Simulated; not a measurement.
# Tc of Cs (Im-3m) from its phonons

Wanted: λ, ω_log and Tc of Cs (Im-3m). The cell shown first is a relaxed one, from steps not shown here.

Program: an electronic-structure code. Level of theory: DFT PBE, scalar-relativistic, plane waves, PseudoDojo norm-conserving pseudopotentials, in the first sound run; inputs show where later runs differ. Results are calculated unless marked as measured.

## (1) The cell after earlier relaxation steps

The structure is cubic, space group Im-3m (No. 229). Conventional cell: a = 6.159 Å, b = 6.159 Å, c = 6.159 Å, α = 90.00°, β = 90.00°, γ = 90.00°.

## (2) Electron–phonon run: PseudoDojo files

The run that gives the couplings also evaluates McMillan's and Allen and Dynes's formulas and, where asked, the Eliashberg equations, over a range of μ*.

input.yaml reads:

```yaml
crystal:
  lattice:
    - [-3.0795549609, 3.0795549609, 3.0795549609]
    - [3.0795549609, -3.0795549609, 3.0795549609]
    - [3.0795549609, 3.0795549609, -3.0795549609]
  atoms:
    - { symbol: Cs, position: [0.0, 0.0, 0.0] }
kpoints:
  mp_grid: { grid: [12, 12, 12] }
hamiltonian:
  xc: pbe
  pseudopotentials: { kind: nc, accuracy: standard }
scf:
  occupations: { method: methfessel_paxton, width: 0.2 }
output:
  eigenvalues: true
phonons:
  method: dfpt
  qmesh: [3, 3, 3]
  temperatures: { t_max: 1000, t_step: 50 }
  qpath:
    path:
      - [[0.0, 0.0, 0.0], [0.5, -0.5, 0.5], [0.0, 0.0, 0.5], [0.0, 0.0, 0.0], [0.25, 0.25, 0.25], [0.5, -0.5, 0.5]]
      - [[0.25, 0.25, 0.25], [0.0, 0.0, 0.5]]
    npoints: 6
  electrical_resistivity:
    mesh: [16, 16, 16]
    temperatures: [20.0, 50.0, 80.0, 100.0, 150.0, 200.0, 273.0, 300.0, 400.0, 500.0, 600.0, 800.0]
  superconductivity: { mesh: [16, 16, 16], eliashberg_equations: false }
```

The run is started by

```bash
> dft run input.yaml --threads 16 --pin off --max-ram 92160MiB --backend cuda --events-out ev --progress --plain --runs-dir out --max-vram 78GiB
```

Numbers of over 12 decimals in the logs are rounded to 6 here.

Output:

```text
Engine: dft, aarch64-unknown-linux-gnu
Pseudopotentials: kind: nc
Pseudopotential: Cs, nc, valence charge 9, recommended cutoff 680.284656 eV (normal), Cs.nc.paw (PseudoDojo's, or run here from an input of PseudoDojo's; its table is named by hamiltonian.pseudopotentials.accuracy)
Functional definition: PBE
  parameter kappa = 0.804
  parameter beta = 0.066725
  exchange = pbe_x(kappa = kappa, mu = beta*pi^2/3)
  correlation = pbe_c(beta = beta)
[...]
Crystal: 1 atoms, lattice volume = 116.822 Å³
Basis set: ecut = 680.284656 eV, 4729 PW (Γ), exchange–correlation on 96×96×96 points (8 copies of the dense FFT grid, shifted against one another)
Bands: 9, of which v1, the nominal top of the filled ones, is band 5 counted from 1 (4 counted from 0)
Symmetry: 48 space group operations
k-points: 72 of 1728
Non-local potential: Cs, projectors of the file, l = 0: 2, l = 1: 2, l = 2: 2, l = 3: 2
Initial density: superposition of atomic densities (chi_scale 0.1, normalization cell)
Initial wavefunctions: pseudopotential atomic-orbital guess
[...]
Functional: x = pbe(κ = 0.804, μ = 0.219515), c = pbe(β = 0.066725)
SCF iter   1: F=—  HF=-636.112089 eV  |F-HF|=—  |Δ(HF+E_count)|=         —  Δρ=2.13e-3  dr2=1.90e-2  ethr=3.10e-3  ⟨swp⟩=6.2  Hψ=5560  notcnv=0
preconditioner: auto → Kerker (q_TF=auto, 1.780 Å⁻¹)  [metal: Δε(μ)=0.054 eV  Ē_g=2.688 eV  σ=0.200 eV  W_gap=0.22  n_scr=12 (ndim 8)  ℏωp=3.4 eV  f_vac=0.000  D(μ)=1.47/eV (n_scr^D=12)]
SCF iter   2: F=—  HF=-636.109167 eV  |F-HF|=—  |Δ(HF+E_count)|=   2.92e-3  S|Δr|=    0.00e0  Δρ=1.42e-3  dr2=9.66e-3  ethr=2.11e-4  ⟨swp⟩=1.1  Hψ=1231  notcnv=0
[...]
SCF iter   9: F=-636.107761 eV  HF=-636.107761 eV  |F-HF|=6.82e-13  |Δ(HF+E_count)|=  5.98e-11  S|Δr|=    0.00e0  Δρ=2.62e-8  dr2=9.23e-13  ethr=1.00e-12  ⟨swp⟩=9.7  Hψ=5364  notcnv=0
SCF 1 converged in 9 iterations: F = -636.107761 eV  dr2 = 9.23e-13
[...]
NSCF: frozen V_eff on 72 k-points, pencils in batches of 32, up to order 36
WARN: eigensolver did not converge in 2 slots of this pass, the one above among them; of largest residual over every band (k=45): 1 band(s) unlocked (lowest unlocked band 8, counted from 0; max residual 1.37e-5 eV among the unlocked bands, 1.37e-5 eV over every band); of lowest unlocked band (k=45): band 8
[...]
NSCF: frozen V_eff on 72 k-points
[...]
DFPT response loops at q = (0, 0, 0) (fractional): preconditioner auto → Kerker (q_TF=auto, 1.780 Å⁻¹) (partly filled bands, converged f_vac=0.000); β = 1.00, the filter's whole step (`scf.mixing.beta` (0.50) is not read by the response loops under this deck's `scf.mixing.preconditioner`; to damp them name `kerker` or `kerker_dos`, under which they read `scf.mixing.beta`, and type it under 1.00, their step now; both keys bind the ground state too); Anderson in place of MSR1; while a model of the screening serves, it and β = 1 on shorter waves in the place of filter and β
[...]
NSCF: frozen V_eff on 72 k-points
[...]
DFPT response loops at q = (0, 0, 0.333333) (fractional): mixed as the last ones told, above
[...]
DFPT response loops at q = (0, 0.333333, 0.333333) (fractional): mixed as the last ones told, above
[...]
DFPT response loops at q = (0.333333, 0.333333, -0.333333) (fractional): mixed as the last ones told, above
[...]
SCF iter   1: F=—  HF=-636.112089 eV  |F-HF|=—  |Δ(HF+E_count)|=         —  Δρ=2.13e-3  dr2=1.90e-2  ethr=3.10e-3  ⟨swp⟩=6.2  Hψ=5560  notcnv=0
SCF iter   2: F=—  HF=-636.109167 eV  |F-HF|=—  |Δ(HF+E_count)|=   2.92e-3  S|Δr|=    0.00e0  Δρ=1.42e-3  dr2=9.66e-3  ethr=2.11e-4  ⟨swp⟩=1.1  Hψ=1231  notcnv=0
SCF iter   3: F=—  HF=-636.107495 eV  |F-HF|=—  |Δ(HF+E_count)|=   1.67e-3  S|Δr|=    0.00e0  Δρ=5.45e-4  dr2=7.60e-4  ethr=1.07e-4  ⟨swp⟩=2.3  Hψ=907  notcnv=0
SCF iter   4: F=—  HF=-636.107751 eV  |F-HF|=—  |Δ(HF+E_count)|=   2.56e-4  S|Δr|=    0.00e0  Δρ=1.84e-4  dr2=2.23e-5  ethr=8.44e-6  ⟨swp⟩=2.4  Hψ=943  notcnv=0
SCF iter   5: F=—  HF=-636.107781 eV  |F-HF|=—  |Δ(HF+E_count)|=   2.95e-5  S|Δr|=    0.00e0  Δρ=2.58e-5  dr2=1.38e-6  ethr=2.47e-7  ⟨swp⟩=2.1  Hψ=955  notcnv=0
[...]
SCF 2 converged in 9 iterations: F = -636.107761 eV  dr2 = 9.27e-13
[...]
SCF converged after 9 iterations
[...]
Hall coefficient in a weak field at 20 K (a third of the trace): -6.840e-10 m³/C (as a tensor it moves by 15.0 % between the two finest meshes); by each state's relaxation time: -7.443e-10 m³/C; by a constant relaxation time: -6.412e-10 m³/C
  mean free path at 50 K (of a tensor a third of its trace): 69.1 nm by what each carries, 56.9 by the Fermi surface alone
  Hall coefficient in a weak field at 50 K (a third of the trace): -6.655e-10 m³/C (as a tensor it moves by 13.8 % between the two finest meshes); by each state's relaxation time: -7.071e-10 m³/C; by a constant relaxation time: -6.418e-10 m³/C
  mean free path at 80 K (of a tensor a third of its trace): 42.2 nm by what each carries, 35.0 by the Fermi surface alone
  Hall coefficient in a weak field at 80 K (a third of the trace): -6.643e-10 m³/C (as a tensor it moves by 13.3 % between the two finest meshes); by each state's relaxation time: -7.043e-10 m³/C; by a constant relaxation time: -6.405e-10 m³/C
  mean free path at 100 K (of a tensor a third of its trace): 33.6 nm by what each carries, 27.9 by the Fermi surface alone
  Hall coefficient in a weak field at 100 K (a third of the trace): -6.646e-10 m³/C (as a tensor it moves by 13.0 % between the two finest meshes); by each state's relaxation time: -7.043e-10 m³/C; by a constant relaxation time: -6.397e-10 m³/C
  mean free path at 150 K (of a tensor a third of its trace): 22.3 nm by what each carries, 18.5 by the Fermi surface alone
  Hall coefficient in a weak field at 150 K (a third of the trace): -6.663e-10 m³/C (as a tensor it moves by 12.3 % between the two finest meshes); by each state's relaxation time: -7.064e-10 m³/C; by a constant relaxation time: -6.380e-10 m³/C
  mean free path at 200 K (of a tensor a third of its trace): 16.8 nm by what each carries, 13.9 by the Fermi surface alone
  Hall coefficient in a weak field at 200 K (a third of the trace): -6.680e-10 m³/C (as a tensor it moves by 11.8 % between the two finest meshes); by each state's relaxation time: -7.089e-10 m³/C; by a constant relaxation time: -6.364e-10 m³/C
  mean free path at 273 K (of a tensor a third of its trace): 12.3 nm by what each carries, 10.2 by the Fermi surface alone
  Hall coefficient in a weak field at 273 K (a third of the trace): -6.687e-10 m³/C (as a tensor it moves by 11.7 % between the two finest meshes); by each state's relaxation time: -7.113e-10 m³/C; by a constant relaxation time: -6.338e-10 m³/C
  mean free path at 300 K (of a tensor a third of its trace): 11.3 nm by what each carries, 9.28 by the Fermi surface alone
  Hall coefficient in a weak field at 300 K (a third of the trace): -6.685e-10 m³/C (as a tensor it moves by 11.2 % between the two finest meshes); by each state's relaxation time: -7.118e-10 m³/C; by a constant relaxation time: -6.328e-10 m³/C
  mean free path at 400 K (of a tensor a third of its trace): 8.52 nm by what each carries, 7.02 by the Fermi surface alone
  Hall coefficient in a weak field at 400 K (a third of the trace): -6.675e-10 m³/C (as a tensor it moves by 11.1 % between the two finest meshes); by each state's relaxation time: -7.133e-10 m³/C; by a constant relaxation time: -6.288e-10 m³/C
  mean free path at 500 K (of a tensor a third of its trace): 6.88 nm by what each carries, 5.66 by the Fermi surface alone
  Hall coefficient in a weak field at 500 K (a third of the trace): -6.649e-10 m³/C (as a tensor it moves by 10.7 % between the two finest meshes); by each state's relaxation time: -7.132e-10 m³/C; by a constant relaxation time: -6.246e-10 m³/C
  mean free path at 600 K (of a tensor a third of its trace): 5.79 nm by what each carries, 4.76 by the Fermi surface alone
  Hall coefficient in a weak field at 600 K (a third of the trace): -6.612e-10 m³/C (as a tensor it moves by 10.2 % between the two finest meshes); by each state's relaxation time: -7.118e-10 m³/C; by a constant relaxation time: -6.201e-10 m³/C
  mean free path at 800 K (of a tensor a third of its trace): 4.43 nm by what each carries, 3.63 by the Fermi surface alone
  Hall coefficient in a weak field at 800 K (a third of the trace): -6.510e-10 m³/C (as a tensor it moves by 9.0 % between the two finest meshes); by each state's relaxation time: -7.059e-10 m³/C; by a constant relaxation time: -6.111e-10 m³/C
  the resistivity times a path that all electrons share, by the Fermi surface of the deck's mesh alone (a third of the trace): 2.996e-15 Ω·m²
  not converged in the mesh (λ; λ_tr; the resistivity at 200 K by 2.92 %; the resistivity at 273 K by 3.49 %; the resistivity at 300 K by 3.89 %; the resistivity at 400 K by 4.14 %; the resistivity at 500 K by 4.67 %; the resistivity at 600 K by 4.96 %; the resistivity at 800 K by 5.92 %): between neighbouring meshes, the two finest first, λ moves by 3.11 % and 175.33 %, λ_tr by 1.69 % and 178.89 % and the resistivity by up to 5.92 % and 47.53 %; an estimate, no bound, puts it up to 7.9e-7 % above the Boltzmann equation's exact value after up to 4 iterations (at most 30 are made, fewer where the estimate is under 1.0e-6 % of each spin channel's own resistivity)
  vibrations of 27 cells: unjudged by the run; compare a larger repeat
  the changes of the potential over all sites missed a rigid shift's by 0.00 % (the site terms' by 0.00 %)
--- Superconductivity: potentials and phonons of a 3×3×3 supercell ---
  pairing by harmonic phonons, in the closed forms alone; spin fluctuations are left out, and so is spin–orbit coupling
           mesh         λ    ħω_log (meV)  μ* declared at (meV)
       16×16×16    0.2370           1.474                2.242
          8×8×8    0.2296           1.530                2.315
          4×4×4    0.6323           1.144                1.954
  λ by the species' shares of the modes' patterns: Cs 0.2370
  transition temperature on the deck's mesh (K), isotropic and anisotropic, restricted to the Fermi surface (FSR) and over the full bandwidth (FBW), and the last with the density of states resolved in a narrower window:
        μ*   McMillan   Allen–Dynes      iso. FSR      iso. FBW    aniso. FSR    aniso. FBW  narrow window
      0.08      0.002         0.002             -             -             -             -              -
      0.10      0.000         0.000             -             -             -             -              -
      0.12      0.000         0.000             -             -             -             -              -
      0.13      0.000         0.000             -             -             -             -              -
      0.14      0.000         0.000             -             -             -             -              -
      0.16      0.000         0.000             -             -             -             -              -
      0.20      0.000         0.000             -             -             -             -              -
  not judged without the Eliashberg equations: between neighbouring meshes, the two finest first, λ moves by 3.11 % and 175.33 %
  vibrations of 27 cells: unjudged by the run; compare a larger repeat
  the changes of the potential over all sites missed a rigid shift's by 0.00 % (the site terms' by 0.00 %)
```

Elapsed: 36 s, on 1 × NVIDIA GB200 with 16 threads of Arm Neoverse V2, shared host; peak memory 4.7 GiB.

In the SCF lines HF is the Harris–Foulkes energy and dr2 the Hartree energy of the density residual, in eV; the loop may stop once dr2 is under the threshold and the program's other checks hold. Hψ counts applications of the Hamiltonian.

This step gave:

```yaml
volume_per_atom: 116.8 Å³/atom
metallic_on_mesh: yes
gap_on_the_k_mesh: 0 eV
zero_point_energy: 0.004148 eV/cell
share_of_imaginary_modes_in_the_plain_interpolation_between_solved_wavevectors: 0
highest_frequency_solved_or_plainly_interpolated: 35.3 cm⁻¹
debye_temperature_second_moment: 44 K
resistivity_at_300_k: 32.27 μΩ cm
coupling_constant_lambda: 0.237
density_of_states_at_the_fermi_level: 0.6796 states/eV a spin and cell
log_mean_phonon_energy_omega_log: 1.474 meV
transport_coupling_constant_lambda_tr: 0.2795, 0.2795, 0.2795 (xx, yy, zz)
drude_plasma_energy: 3.043, 3.043, 3.043 eV (xx, yy, zz)
resistivity_times_mean_free_path: 29.96, 29.96, 29.96 × 10⁻¹⁶ Ω m² (xx, yy, zz)
second_moment_phonon_energy_omega: 2.242 meV
coupling_lambda_by_branch: 0.137, 0.0422, 0.0575 (branches by rank of frequency)
```

An empty cell: under 1 mK by a formula, or no transition down to the floor of the Eliashberg search. Transition temperatures:

```
  μ*  McMillan Tc (K)  Allen–Dynes Tc (K)
0.08          0.00203             0.00205
 0.1                -                   -
0.12                -                   -
0.13                -                   -
0.14                -                   -
0.16                -                   -
 0.2                -                   -
```

## (3) Coupling and resistivity: finite displacements

Finite displacements in a supercell are the other road to force constants and couplings; here with the base functional.

This step: DFT PBE, scalar-relativistic, plane waves, PAW; PAW set soft_1.

input.yaml: that of step 2 with these lines changed.

```diff
@@ -11,3 +11,3 @@
   xc: pbe
-  pseudopotentials: { kind: nc, accuracy: standard }
+  pseudopotentials: { kind: paw, paw: { folder: soft_1 } }
 scf:
@@ -17,4 +17,4 @@
 phonons:
-  method: dfpt
-  qmesh: [3, 3, 3]
+  method: fd
+  supercell: [3, 3, 3]
   temperatures: { t_max: 1000, t_step: 50 }
```

Output:

```text
[...]
Crystal: 27 atoms, lattice volume = 3154.188 Å³
Basis set: ecut = 420 eV, 61655 PW (Γ), exchange–correlation on 216×216×216 points (8 copies of the dense FFT grid, shifted against one another)
Bands: 243, of which v1, the nominal top of the filled ones, is band 122 counted from 1 (121 counted from 0)
Symmetry: 1296 space group operations
k-points: 8 of 64
[...]
SCF iter   1: F=—  HF=-153114.444323 eV  |F-HF|=—  |Δ(HF+E_count)|=         —  Δρ=7.21e-9  dr2=1.33e-12  ethr=1.00e-12  ⟨swp⟩=3.0  Hψ=4441  notcnv=0
[...]
SCF iter   2: F=-153114.444323 eV  HF=-153114.444323 eV  |F-HF|=5.82e-11  |Δ(HF+E_count)|=  5.82e-11  S|Δr|=    0.00e0  Δρ=4.27e-9  dr2=5.06e-13  ethr=1.00e-12  ⟨swp⟩=2.0  Hψ=2962  notcnv=0
SCF 1 converged in 2 iterations: F = -153114.444323 eV  dr2 = 5.06e-13
[...]
Symmetry: 8 space group operations
k-points: 13 of 64 (time reversal used)
[...]
iter 1 solved again at ethr=1.23e-9 eV; its pass at ethr=3.10e-3 eV (dr2=2.98e-6 eV) is discarded
[...]
SCF iter   7: F=-153114.444322 eV  HF=-153114.444322 eV  |F-HF|=2.91e-11  |Δ(HF+E_count)|=  2.91e-11  S|Δr|=    0.00e0  Δρ=4.65e-9  dr2=3.73e-12  ethr=1.00e-12  ⟨swp⟩=5.0  Hψ=10076  notcnv=0
SCF 2 converged in 7 iterations: F = -153114.444322 eV  dr2 = 3.73e-12
[...]
Crystal: 1 atoms, lattice volume = 116.822 Å³
Basis set: ecut = 420 eV, 2243 PW (Γ), exchange–correlation on 72×72×72 points (8 copies of the dense FFT grid, shifted against one another)
Bands: 9, of which v1, the nominal top of the filled ones, is band 5 counted from 1 (4 counted from 0)
[...]
SCF iter   1: F=—  HF=-5670.916909 eV  |F-HF|=—  |Δ(HF+E_count)|=         —  Δρ=6.34e-3  dr2=3.49e-2  ethr=3.10e-3  ⟨swp⟩=5.8  Hψ=4955  notcnv=0
[...]
SCF iter   7: F=—  HF=-5670.905345 eV  |F-HF|=—  |Δ(HF+E_count)|=   4.02e-7  S|Δr|=    0.00e0  Δρ=1.75e-6  dr2=4.99e-9  ethr=2.11e-9  ⟨swp⟩=2.6  Hψ=877  notcnv=0
[...]
SCF 3 converged in 9 iterations: F = -5670.905345 eV  dr2 = 1.99e-12
[...]
SCF converged after 2 iterations
[...]
vibrations of 27 cells: unjudged by the run; compare a larger repeat
[...]
--- Superconductivity: potentials and phonons of a 3×3×3 supercell ---
[...]
mesh         λ    ħω_log (meV)  μ* declared at (meV)
       16×16×16    0.2374           1.471                2.240
          8×8×8    0.2300           1.528                2.313
          4×4×4    0.6473           1.137                1.945
  λ by the species' shares of the modes' patterns: Cs 0.2374
[...]
0.08      0.002         0.002             -             -             -             -              -
      0.10      0.000         0.000             -             -             -             -              -
      0.12      0.000         0.000             -             -             -             -              -
      0.13      0.000         0.000             -             -             -             -              -
      0.14      0.000         0.000             -             -             -             -              -
      0.16      0.000         0.000             -             -             -             -              -
      0.20      0.000         0.000             -             -             -             -              -
[...]
vibrations of 27 cells: unjudged by the run; compare a larger repeat
[...]
```

Wall time 29 s (1 × NVIDIA GB200 with 16 threads); peak memory 4.5 GiB.

Numbers from this step:

```
zero-point energy                    : 0.004149 eV/cell
resistivity at 300 K                 : 32.38 μΩ cm
coupling constant λ                  : 0.2374
density of states at the Fermi level : 0.6806 states/eV a spin and cell
log mean phonon energy ħω_log        : 1.471 meV
transport coupling constant λ_tr     : 0.2803, 0.2803, 0.2803 (xx, yy, zz)
Drude plasma energy                  : 3.042, 3.042, 3.042 eV (xx, yy, zz)
resistivity times mean free path     : 29.95, 29.95, 29.95 × 10⁻¹⁶ Ω m² (xx, yy, zz)
second-moment phonon energy ħω₂      : 2.24 meV
coupling λ by branch                 : 0.138, 0.0423, 0.0572 (branches by rank of frequency)
```

An empty cell: under 1 mK by a formula, or no transition down to the floor of the Eliashberg search. Transition temperatures:

| μ* | McMillan Tc (K) | Allen–Dynes Tc (K) |
| --- | --- | --- |
| 0.08 | 0.00206 | 0.00208 |
| 0.1 | - | - |
| 0.12 | - | - |
| 0.13 | - | - |
| 0.14 | - | - |
| 0.16 | - | - |
| 0.2 | - | - |

(Continued in part 2 of 2.)

[Logs are printed without paths, hosts, clocks, repeated set-up lines and the standing remarks that a program may print on its own settings, such as how far it seeks lower states.]

[Hosts, paths, dates, database ids (printed as entryN), source tags and the programs' standing remarks are cut or masked in the printed files.]
